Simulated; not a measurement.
# Barriers and T(E) in SiC/HfB2

Is SiC/HfB2 a contact for electrons or for holes? The semiconductor is SiC zinc blende(111), undoped, with its far face capped by hydrogen, and the metal is HfB2 AlB2(0001), in direct contact. After relaxation the nearest pair at the metal is Hf–Si at 2.88 Å, along the normal. The common net has a side of 3.097 Å, which strains the semiconductor by +0.0 % and the metal by -1.7 %, against typed lattice constants near PBE's. The first steps treat the bulk crystals alone.

Main program and level: unnamed code; PBE DFT, plane waves, PAW files, in the first sound run; inputs show where later runs differ.

### 1. Starting point

It takes space group F-43m (No. 216, cubic). The conventional cell has a = 4.380 Å, b = 4.380 Å, c = 4.380 Å, α = 90.00°, β = 90.00°, γ = 90.00°. Nearest to Si lie 4 C at 1.90 Å. C has 4 Si at 1.90 Å nearest. Farther neighbours are not listed.

Coordinates:

```cif
data_structure
_symmetry_space_group_name_H-M 'F-43m'
_symmetry_Int_Tables_number 216
_cell_length_a 4.3799
_cell_length_b 4.3799
_cell_length_c 4.3799
_cell_angle_alpha 90.000
_cell_angle_beta 90.000
_cell_angle_gamma 90.000
_cell_volume 84.02
loop_
_atom_site_label
_atom_site_type_symbol
_atom_site_symmetry_multiplicity
_atom_site_Wyckoff_symbol
_atom_site_fract_x
_atom_site_fract_y
_atom_site_fract_z
_atom_site_occupancy
Si1 Si 4 a 0.00000 0.00000 0.00000 1
C1 C 4 c 0.25000 0.25000 0.25000 1
```

### 2. Layer spacing of the electrode, 6 atoms, electrode SiC zinc blende(111)

The electrode is held to the junction's net and relaxed along the normal; its spacing is used for the ideal lead layers.

The input, input.yaml:

```yaml
crystal:
  lattice:
    - [3.097, 0.0, 0.0]
    - [-1.5485, 2.6820806755, 0.0]
    - [0.0, 0.0, 7.5866014998]
  atoms:
    - { symbol: Si, position: [0.0, 0.0, 0.0] }
    - { symbol: C, position: [0.0, 0.0, 0.25] }
    - { symbol: Si, position: [0.3333333333, 0.6666666667, 0.3333333333] }
    - { symbol: C, position: [0.3333333333, 0.6666666667, 0.5833333333] }
    - { symbol: Si, position: [0.6666666667, 0.3333333333, 0.6666666667] }
    - { symbol: C, position: [0.6666666667, 0.3333333333, 0.9166666667] }
kpoints:
  mp_grid: { grid: [12, 12, 4] }
scf:
  occupations: { method: fermi_dirac, width: 0.1 }
  max_iter: 150
hamiltonian:
  xc: pbe
relax:
  f_tol: 0.01
  max_steps: 40
  cell: { fix: [a, b, angles] }
```

Command:

```console
dft run input.yaml --threads 4 --pin off --max-ram 12288MiB --backend cpu --events-out ev --progress --plain --runs-dir out
```

Numbers of over 12 decimals in the logs are rounded to 6 here.

The log of the run:

```text
Engine: dft, aarch64-unknown-linux-gnu
Pseudopotentials: kind: paw
Pseudopotential: Si, paw, valence charge 4, recommended cutoff 420 eV (normal), Si.paw
Pseudopotential: C, paw, valence charge 4, recommended cutoff 420 eV (normal), C.paw
Functional definition: PBE
  parameter kappa = 0.804
  parameter beta = 0.066725
  exchange = pbe_x(kappa = kappa, mu = beta*pi^2/3)
  correlation = pbe_c(beta = beta)
Crystal: 6 atoms, lattice volume = 63.017 Å³
Basis set: ecut = 420 eV, 1225 PW (Γ), exchange–correlation on 48×48×108 points (8 copies of the dense FFT grid, shifted against one another)
Bands: 18, of which v1, the nominal top of the filled ones, is band 12 counted from 1 (11 counted from 0)
Symmetry: 18 space group operations
Space group: R3m (ITA 160), of the structure as read, at distance tolerance 4.0e-5 Å
k-points: 69 of 576 (time reversal used)
Non-local potential: Si, projectors of the file, l = 0: 2, l = 1: 2, l = 2: 2
Non-local potential: C, projectors of the file, l = 0: 2, l = 1: 2, l = 2: 1
PAW form: soft (Blöchl's): semilocal exchange-correlation on the pseudo side does not see the compensation charge
PAW one-centre angular grid: Si, 110 points (default); XC on 64 Gauss nodes
PAW one-centre angular grid: C, 110 points (default); XC on 64 Gauss nodes
Initial density: superposition of atomic densities (neutral atoms: chi_scale 0, normalization atom), corrected by the library's trained network
Initial wavefunctions: pseudopotential atomic-orbital guess
Functional: x = pbe(κ = 0.804, μ = 0.219515), c = pbe(β = 0.066725)
SCF iter   1: F=—  HF=-2661.480583 eV  |F-HF|=—  |Δ(HF+E_count)|=         —  Δρ=2.38e-3  dr2=3.80e-3  ethr=1.77e-3  ⟨swp⟩=5.7  Hψ=7146  notcnv=0
preconditioner: auto → none  [insulator: Δε(μ)=1.348 eV  Ē_g=11.854 eV  σ=0.100 eV  W_gap=1.00  n_scr=4 (ndim 8)  ℏωp=22.9 eV  f_vac=0.000  D(μ)=0.00/eV (n_scr^D=0)  ε∞_Penn≈4.7]
SCF iter   2: F=—  HF=-2661.480514 eV  |F-HF|=—  |Δ(HF+E_count)|=   6.86e-5  Δρ=5.54e-4  dr2=5.85e-5  ethr=1.58e-5  ⟨swp⟩=2.3  Hψ=2590  notcnv=0
SCF iter   3: F=—  HF=-2661.480679 eV  |F-HF|=—  |Δ(HF+E_count)|=   1.65e-4  Δρ=2.58e-4  dr2=1.20e-5  ethr=2.44e-7  ⟨swp⟩=2.8  Hψ=1980  notcnv=0
iter 4 did not close the SCF: its close was put off for the readings that it lacked (scf_convergence_deferred on its scf_iter line)
SCF iter   4: F=-2661.480725 eV  HF=-2661.480725 eV  |F-HF|=1.88e-7  |Δ(HF+E_count)|=   4.61e-5  Δρ=1.36e-5  dr2=5.17e-8  ethr=5.01e-8  ⟨swp⟩=2.0  Hψ=1946  notcnv=0
iter 5 did not close the SCF: its close was put off for the readings that it lacked (scf_convergence_deferred on its scf_iter line)
SCF iter   5: F=-2661.480725 eV  HF=-2661.480725 eV  |F-HF|=7.41e-10  |Δ(HF+E_count)|=   2.12e-7  Δρ=1.49e-6  dr2=9.24e-10  ethr=2.16e-10  ⟨swp⟩=2.0  Hψ=1968  notcnv=0
SCF iter   6: F=-2661.480725 eV  HF=-2661.480725 eV  |F-HF|=3.09e-11  |Δ(HF+E_count)|=  8.72e-10  Δρ=2.40e-7  dr2=2.16e-11  ethr=3.85e-12  ⟨swp⟩=1.4  Hψ=3467  notcnv=0
SCF 1 converged in 6 iterations: F = -2661.480725 eV  dr2 = 2.16e-11
  greatest PAW one-centre occupation: 0.643 electrons in one spin orbital (limit 2), on the C atom at site 5 (counted from 0), in its partial waves of l = 0
relax step   1: F+E_penalty+E_count = -2661.48072521 eV  Δ(F+E_penalty+E_count) = +0.000e0 eV  max|allowed force component| = 6.019e-4 eV/Å  Δτ_max = 0.0000 Å  P = -0.028 GPa  Ω = 63.017 Å³  fix = [a, b, alpha, beta, gamma]  reactions: a -0.015, b -0.015 GPa  (6 SCF iters, dr2 threshold 1.00e-7 eV, accepted)
Crystal: 6 atoms, lattice volume = 63.013 Å³
Initial density: handed on by an earlier stage of this run
Initial wavefunctions: those handed on with the density
iter 1 solved again at ethr=1.37e-9 eV; its pass at ethr=3.10e-3 eV (dr2=3.29e-7 eV) is discarded
SCF iter   1: F=—  HF=-2661.480711 eV  |F-HF|=—  |Δ(HF+E_count)|=         —  Δρ=2.20e-5  dr2=3.34e-7  ethr=1.37e-9  ⟨swp⟩=2.7  Hψ=6870  notcnv=0
preconditioner: auto → none  [insulator: Δε(μ)=1.373 eV  Ē_g=11.864 eV  σ=0.100 eV  W_gap=1.00  n_scr=4 (ndim 8)  ℏωp=22.9 eV  f_vac=0.000  D(μ)=0.00/eV (n_scr^D=0)  ε∞_Penn≈4.7]
SCF iter   2: F=—  HF=-2661.480735 eV  |F-HF|=—  |Δ(HF+E_count)|=   2.39e-5  Δρ=5.92e-6  dr2=1.72e-8  ethr=1.37e-9  ⟨swp⟩=2.0  Hψ=2070  notcnv=0
iter 3 did not close the SCF: its close was put off for the readings that it lacked (scf_convergence_deferred on its scf_iter line)
SCF iter   3: F=-2661.480735 eV  HF=-2661.480735 eV  |F-HF|=8.64e-11  |Δ(HF+E_count)|=   4.45e-9  Δρ=1.91e-6  dr2=1.30e-9  ethr=7.19e-11  ⟨swp⟩=2.1  Hψ=2054  notcnv=0
iter 4 did not close the SCF: its close was put off for the readings that it lacked (scf_convergence_deferred on its scf_iter line)
SCF iter   4: F=-2661.480735 eV  HF=-2661.480735 eV  |F-HF|=1.64e-11  |Δ(HF+E_count)|=  2.50e-11  Δρ=3.09e-7  dr2=2.37e-11  ethr=5.40e-12  ⟨swp⟩=2.0  Hψ=2072  notcnv=0
iter 5 did not close the SCF: its close was put off for the readings that it lacked (scf_convergence_deferred on its scf_iter line)
SCF iter   5: F=-2661.480735 eV  HF=-2661.480735 eV  |F-HF|=9.09e-13  |Δ(HF+E_count)|=  1.86e-11  Δρ=2.91e-8  dr2=3.26e-13  ethr=1.00e-12  ⟨swp⟩=1.0  Hψ=1242  notcnv=0
iter 6 did not close the SCF: its close was put off for the readings that it lacked (scf_convergence_deferred on its scf_iter line)
SCF iter   6: F=-2661.480735 eV  HF=-2661.480735 eV  |F-HF|=4.55e-13  |Δ(HF+E_count)|=  4.55e-13  Δρ=5.73e-9  dr2=1.10e-14  ethr=1.00e-12  ⟨swp⟩=1.0  Hψ=1242  notcnv=0
SCF iter   7: F=-2661.480735 eV  HF=-2661.480735 eV  |F-HF|=0.00e0  |Δ(HF+E_count)|=  1.36e-12  Δρ=1.24e-9  dr2=7.56e-16  ethr=1.00e-12  ⟨swp⟩=1.0  Hψ=2760  notcnv=0
SCF 2 converged in 7 iterations: F = -2661.480735 eV  dr2 = 7.56e-16
relax step   2: F+E_penalty+E_count = -2661.48073472 eV  Δ(F+E_penalty+E_count) = -9.504e-6 eV  max|allowed force component| = 1.022e-3 eV/Å  Δτ_max = 0.0000 Å  P = -0.011 GPa  Ω = 63.013 Å³  energy of the carried Pulay correction = +8.637e-6 eV  fix = [a, b, alpha, beta, gamma]  reactions: a -0.010, b -0.010 GPa  (7 SCF iters, dr2 threshold 7.10e-9 eV, accepted)
Initial wavefunctions: pseudopotential atomic-orbital guess (no wavefunctions were taken with the density)
iter 1 solved again at ethr=7.88e-8 eV; its pass at ethr=3.10e-3 eV (dr2=1.89e-5 eV) is discarded
SCF iter   1: F=—  HF=-2661.480711 eV  |F-HF|=—  |Δ(HF+E_count)|=         —  Δρ=4.10e-6  dr2=4.73e-9  ethr=7.88e-8  ⟨swp⟩=3.0  Hψ=10492  notcnv=0
eigensolver tolerance schedule: the retry pair's looser diagonalisation over-reported the residual by 3996.91 of it (diagonalisation noise at 0.11 of the residual, at the tolerance the schedule requests for it); recorded, not acted on — ethr = c·dr2/N_el stays at c = 1.0e-1
SCF iter   2: F=—  HF=-2661.480735 eV  |F-HF|=—  |Δ(HF+E_count)|=   2.40e-5  Δρ=2.24e-6  dr2=1.79e-9  ethr=1.97e-11  ⟨swp⟩=3.0  Hψ=2815  notcnv=0
SCF iter   3: F=—  HF=-2661.480735 eV  |F-HF|=—  |Δ(HF+E_count)|=  2.13e-10  Δρ=1.44e-6  dr2=6.54e-10  ethr=7.44e-12  ⟨swp⟩=1.0  Hψ=1242  notcnv=0
SCF iter   4: F=—  HF=-2661.480735 eV  |F-HF|=—  |Δ(HF+E_count)|=  4.27e-11  Δρ=9.20e-7  dr2=2.44e-10  ethr=2.73e-12  ⟨swp⟩=1.0  Hψ=1242  notcnv=0
SCF iter   5: F=—  HF=-2661.480735 eV  |F-HF|=—  |Δ(HF+E_count)|=  1.82e-12  Δρ=7.00e-7  dr2=1.37e-10  ethr=1.02e-12  ⟨swp⟩=1.0  Hψ=1242  notcnv=0
SCF iter   6: F=—  HF=-2661.480735 eV  |F-HF|=—  |Δ(HF+E_count)|=  9.09e-13  Δρ=5.39e-7  dr2=8.16e-11  ethr=1.00e-12  ⟨swp⟩=1.0  Hψ=1242  notcnv=0
iter 7 did not close the SCF: its close was put off for the readings that it lacked (scf_convergence_deferred on its scf_iter line)
SCF iter   7: F=-2661.480735 eV  HF=-2661.480735 eV  |F-HF|=1.82e-12  |Δ(HF+E_count)|=  9.09e-13  Δρ=2.86e-7  dr2=2.31e-11  ethr=1.00e-12  ⟨swp⟩=1.0  Hψ=1242  notcnv=0
iter 8 did not close the SCF: its close was put off for the readings that it lacked (scf_convergence_deferred on its scf_iter line)
SCF iter   8: F=-2661.480735 eV  HF=-2661.480735 eV  |F-HF|=4.55e-13  |Δ(HF+E_count)|=  9.09e-13  Δρ=1.04e-7  dr2=3.04e-12  ethr=1.00e-12  ⟨swp⟩=1.0  Hψ=1242  notcnv=0
iter 9 did not close the SCF: its close was put off for the readings that it lacked (scf_convergence_deferred on its scf_iter line)
SCF iter   9: F=-2661.480735 eV  HF=-2661.480735 eV  |F-HF|=4.55e-13  |Δ(HF+E_count)|=  9.09e-13  Δρ=3.64e-8  dr2=3.63e-13  ethr=1.00e-12  ⟨swp⟩=1.0  Hψ=1242  notcnv=0
iter 10 did not close the SCF: its close was put off for the readings that it lacked (scf_convergence_deferred on its scf_iter line)
SCF iter  10: F=-2661.480735 eV  HF=-2661.480735 eV  |F-HF|=1.36e-12  |Δ(HF+E_count)|=  4.55e-13  Δρ=3.81e-10  dr2=8.67e-17  ethr=1.00e-12  ⟨swp⟩=1.0  Hψ=1242  notcnv=0
SCF iter  11: F=-2661.480735 eV  HF=-2661.480735 eV  |F-HF|=9.09e-13  |Δ(HF+E_count)|=  9.09e-13  Δρ=4.02e-10  dr2=8.26e-17  ethr=1.00e-12  ⟨swp⟩=1.0  Hψ=2766  notcnv=0
SCF 3 converged in 11 iterations: F = -2661.480735 eV  dr2 = 8.26e-17
relax step   3: F+E_penalty+E_count = -2661.48073472 eV  Δ(F+E_penalty+E_count) = +2.274e-12 eV  max|allowed force component| = 1.022e-3 eV/Å  Δτ_max = 0.0000 Å  P = -0.012 GPa  Ω = 63.013 Å³  fix = [a, b, alpha, beta, gamma]  reactions: a -0.011, b -0.011 GPa  stress off target by 1.37e-2 GPa on what of the cell is left free  SCF on the basis re-selected at this cell (its energy is not comparable with the rows above)  (11 SCF iters)
basis re-selected at this cell: Δ(F+E_penalty+E_count) = +2.274e-12 eV, ΔP = -0.000 GPa vs the last step (what re-selecting the basis moved, of the pressure what is left beyond the Pulay correction that the steps carried, after the strain that the cell walked since its last selection, with what the two solves' SCF thresholds leave and, on support functions, any second-order correction that the steps lacked; it is no  [...]
SCF converged after 11 iterations
Free energy (F): -2661.480735 eV
Harris-Foulkes:  -2661.480735 eV  (|F-HF|=9.09e-13)
Internal energy: -2661.480680 eV  (E = F + TS)
E sigma→0 (E₀):  -2661.480708 eV
Entropy (-TS):   -0.000054 eV (-0.009 meV/atom)
Fermi energy:    10.071551 eV
--- Per-component energies (eV) ---
  E_band       = 82.509951
  E_kinetic    = 404.742827
  E_local      = -315.956988  (includes V_loc(G=0)·N_el)
  E_nonlocal   = 154.990211
  E_hartree    = 96.611039
  E_xc         = -315.708293
  E_vxc        = -327.066085  (∫ρ·V_xc dr)
  E_paw        = -1836.062422  (= ΣΔE_a)
  E_vpaw       = -27.422126  (= ΣTr[D̂ρ^β])
  E_aug_tail   = 0.000034  (compensation charges beyond the density's cutoff)
  E_ewald      = -850.097088
  E_smearing   = -0.000054  (= −TS)
  E_closure    = 0.000000  (closes the sum)
  Σ components = -2661.480735   (vs F -2661.480735, Δ=0.00e0)
--- Forces (eV/Å), atoms counted from 1 ---
  atom   1  Si    -0.00000000     0.00000000     0.00102225
  atom   2  C      0.00000000    -0.00000000    -0.00102214
  atom   3  Si    -0.00000000     0.00000000     0.00102225
  atom   4  C      0.00000000    -0.00000000    -0.00102214
  atom   5  Si    -0.00000000     0.00000000     0.00102225
  atom   6  C      0.00000000    -0.00000000    -0.00102214
  max |Σ_I F_I| component: 3.54e-7 eV/Å
--- Stress (GPa, compression-positive) ---
       -0.010601       0.000000      -0.000000
        0.000000      -0.010601      -0.000000
       -0.000000      -0.000000      -0.013740
  P = ⅓ Tr σ = -0.0116 GPa (-0.116 kbar)
--- Relaxed structure (2 steps of the walk, 2 accepted, 1 SCFs on fresh bases) ---
  F+E_penalty+E_count = -2661.48073472 eV   max|allowed force component| = 1.022e-3 eV/Å   (the final SCF, on the basis selected at the relaxed cell)
  cell:  # Å, volume = 63.0125 Å³
    - [3.097000, 0, 0]
    - [-1.548500, 2.682081, 0]
    - [0, 0, 7.586017]
  atoms:
    - { symbol: Si, position: [0, 0, -3.873759538431512e-6] }
    - { symbol: C, position: [0, 0, 0.250004] }
    - { symbol: Si, position: [0.333333, 0.666667, 0.333329] }
    - { symbol: C, position: [0.333333, 0.666667, 0.583337] }
    - { symbol: Si, position: [0.666667, 0.333333, 0.666663] }
    - { symbol: C, position: [0.666667, 0.333333, 0.916671] }
```

The job ended after 6.6 s (4 threads of Arm Neoverse V1, shared host; peak memory 0.43 GiB; 25 s of CPU time).

Little changed from the start: no atom moved by 0.005 Å and no cell edge by 0.1 %.

This step gave:

```
free energy  : -2661.4807 eV
Fermi energy : 10.07 eV
pressure     : -0.01165 GPa
```

### 3. The strained electrode, 3 atoms, electrode HfB2 AlB2(0001)

System of this step: HfB2. It takes space group P6/mmm (No. 191, hexagonal). Conventional cell: a = 3.097 Å, b = 3.097 Å, c = 3.531 Å, α = 90.00°, β = 90.00°, γ = 120.00°. Nearest to Hf lie 12 B at 2.51 Å. Nearest to B lie 3 B at 1.79 Å and 6 Hf at 2.51 Å. Farther neighbours are not listed.

The electrode is held to the junction's net and relaxed along the normal; its spacing is used for the ideal lead layers.

input.yaml, the sections that differ from step 2:

```yaml
crystal:
  lattice:
    - [3.097, 0.0, 0.0]
    - [-1.5485, 2.6820806755, 0.0]
    - [0.0, 0.0, 3.5311044444]
  atoms:
    - { symbol: Hf, position: [0.0, 0.0, 0.0] }
    - { symbol: B, position: [0.3333333333, 0.6666666667, 0.5] }
    - { symbol: B, position: [0.6666666667, 0.3333333333, 0.5] }
kpoints:
  mp_grid: { grid: [12, 12, 9] }
# scf, hamiltonian, relax: as in step 2
```

The log of the run:

```text
[...]
Crystal: 3 atoms, lattice volume = 29.331 Å³
Basis set: ecut = 420 eV, 563 PW (Γ), exchange–correlation on 48×48×48 points (8 copies of the dense FFT grid, shifted against one another)
Bands: 20, of which v1, the nominal top of the filled ones, is band 16 counted from 1 (15 counted from 0)
Symmetry: 24 space group operations
[...]
k-points: 95 of 1296
[...]
SCF iter   1: F=—  HF=-16036.194307 eV  |F-HF|=—  |Δ(HF+E_count)|=         —  Δρ=1.67e-3  dr2=8.43e-4  ethr=1.77e-3  ⟨swp⟩=4.1  Hψ=7457  notcnv=0
[...]
SCF iter   6: F=-16036.194018 eV  HF=-16036.194018 eV  |F-HF|=1.46e-9  |Δ(HF+E_count)|=   9.35e-9  Δρ=2.99e-6  dr2=2.30e-9  ethr=1.32e-10  ⟨swp⟩=2.7  Hψ=7126  notcnv=0
SCF 1 converged in 6 iterations: F = -16036.194018 eV  dr2 = 2.30e-9
[...]
relax step   1: F+E_penalty+E_count = -16036.19401761 eV  Δ(F+E_penalty+E_count) = +0.000e0 eV  max|allowed force component| = 1.727e-16 eV/Å  Δτ_max = 0.0000 Å  P = +5.450 GPa  Ω = 29.331 Å³  fix = [a, b, alpha, beta, gamma]  reactions: a +9.146, b +9.146 GPa  (6 SCF iters, dr2 threshold 1.00e-7 eV, accepted)
Crystal: 3 atoms, lattice volume = 29.126 Å³
[...]
SCF iter   5: F=-16036.194638 eV  HF=-16036.194638 eV  |F-HF|=5.28e-9  |Δ(HF+E_count)|=   6.77e-8  Δρ=1.15e-5  dr2=9.49e-9  ethr=9.37e-10  ⟨swp⟩=4.2  Hψ=6849  notcnv=0
SCF 2 converged in 5 iterations: F = -16036.194638 eV  dr2 = 9.49e-9
relax step   2: F+E_penalty+E_count = -16036.19463777 eV  Δ(F+E_penalty+E_count) = -6.202e-4 eV  max|allowed force component| = 1.604e-16 eV/Å  Δτ_max = 0.0000 Å  P = +7.174 GPa  Ω = 29.126 Å³  energy of the carried Pulay correction = +2.335e-4 eV  fix = [a, b, alpha, beta, gamma]  reactions: a +10.082, b +10.082 GPa  (5 SCF iters, dr2 threshold 3.00e-7 eV, accepted)
Crystal: 3 atoms, lattice volume = 29.210 Å³
[...]
SCF iter   4: F=-16036.194895 eV  HF=-16036.194895 eV  |F-HF|=4.93e-8  |Δ(HF+E_count)|=   5.16e-8  Δρ=2.25e-5  dr2=7.31e-8  ethr=9.37e-10  ⟨swp⟩=4.1  Hψ=6886  notcnv=0
SCF 3 converged in 4 iterations: F = -16036.194895 eV  dr2 = 7.31e-8
relax step   3: F+E_penalty+E_count = -16036.19489451 eV  Δ(F+E_penalty+E_count) = -2.567e-4 eV  max|allowed force component| = 1.110e-16 eV/Å  Δτ_max = 0.0000 Å  P = +6.455 GPa  Ω = 29.210 Å³  energy of the carried Pulay correction = +1.370e-4 eV  fix = [a, b, alpha, beta, gamma]  reactions: a +9.690, b +9.690 GPa  (4 SCF iters, dr2 threshold 3.00e-7 eV, accepted)
[...]
SCF iter   6: F=-16036.194774 eV  HF=-16036.194774 eV  |F-HF|=3.64e-12  |Δ(HF+E_count)|=  1.82e-11  Δρ=8.12e-8  dr2=1.76e-12  ethr=1.00e-12  ⟨swp⟩=5.1  Hψ=8233  notcnv=0
SCF 4 converged in 6 iterations: F = -16036.194774 eV  dr2 = 1.76e-12
relax step   4: F+E_penalty+E_count = -16036.19477418 eV  Δ(F+E_penalty+E_count) = +1.203e-4 eV  max|allowed force component| = 1.542e-16 eV/Å  Δτ_max = 0.0000 Å  P = +6.449 GPa  Ω = 29.210 Å³  fix = [a, b, alpha, beta, gamma]  reactions: a +9.687, b +9.687 GPa  stress off target by 2.78e-2 GPa on what of the cell is left free  SCF on the basis re-selected at this cell (its energy is not comparable with the rows above)  (6 SCF iters)
[...]
SCF converged after 6 iterations
Free energy (F): -16036.194774 eV
[...]
Internal energy: -16036.187221 eV  (E = F + TS)
E sigma→0 (E₀):  -16036.190998 eV
Entropy (-TS):   -0.007553 eV (-2.518 meV/atom)
Fermi energy:    20.940467 eV
[...]
--- Stress (GPa, compression-positive) ---
        9.687099       0.000000      -0.000000
        0.000000       9.687099      -0.000000
       -0.000000      -0.000000      -0.027822
  P = ⅓ Tr σ = 6.4488 GPa (64.488 kbar)
--- Relaxed structure (3 steps of the walk, 3 accepted, 1 SCFs on fresh bases) ---
[...]
cell:  # Å, volume = 29.2101 Å³
    - [3.097000, 0, 0]
    - [-1.548500, 2.682081, 0]
    - [0, 0, 3.516582]
  atoms:
    - { symbol: Hf, position: [0, 0, 0] }
    - { symbol: B, position: [0.333333, 0.666667, 0.500000] }
    - { symbol: B, position: [0.666667, 0.333333, 0.500000] }
```

The job ended after 3.2 s (4 threads; peak memory 0.37 GiB).

The steps of the relaxation:

| step | energy less that of the first step (eV) | largest force component (eV/Å) | pressure (GPa) | volume (Å³) |
| --- | --- | --- | --- | --- |
| 1 | 0.0000 | 0.0000 | 5.45 | 29.33 |
| 2 | -0.0006 | 0.0000 | 7.17 | 29.13 |
| 3 | -0.0009 | 0.0000 | 6.45 | 29.21 |
| 4* | -0.0008 | 0.0000 | 6.45 | 29.21 |

Relaxation steps marked * repeat the geometry before them on a plane-wave basis chosen anew for their cell, so energy and pressure can jump there.

The run keeps the 24 symmetry operations that it works with, so distortions that break them were not tested.

| conventional cell, symmetrised | before | after | change |
| --- | --- | --- | --- |
| a (Å) | 3.097 | 3.097 | -0.0 % |
| b (Å) | 3.097 | 3.097 | -0.0 % |
| c (Å) | 3.531 | 3.517 | -0.4 % |
| volume (Å³/atom) | 9.78 | 9.74 | -0.4 % |

Final coordinates:

```xyz
3
Lattice="3.0970 0.0000 0.0000 -1.5485 2.6821 0.0000 0.0000 0.0000 3.5166" Properties=species:S:1:pos:R:3 pbc="T T T"
Hf    0.0000    0.0000    0.0000
B     0.0000    1.7881    1.7583
B     1.5485    0.8940    1.7583
```

This step gave:

```yaml
free_energy: -16036.1948 eV
fermi_energy: 20.94 eV
pressure: 6.449 GPa
```

The cell shrank by 0.4 % in volume.

(Part 1 of 5 ends here.)

[Logs are printed without paths, hosts, clocks, repeated set-up lines and the standing remarks that a program may print on its own settings, such as how far it seeks lower states.]

[Hosts, paths, dates, database ids (printed as entryN), source tags and the programs' standing remarks are cut or masked in the printed files.]
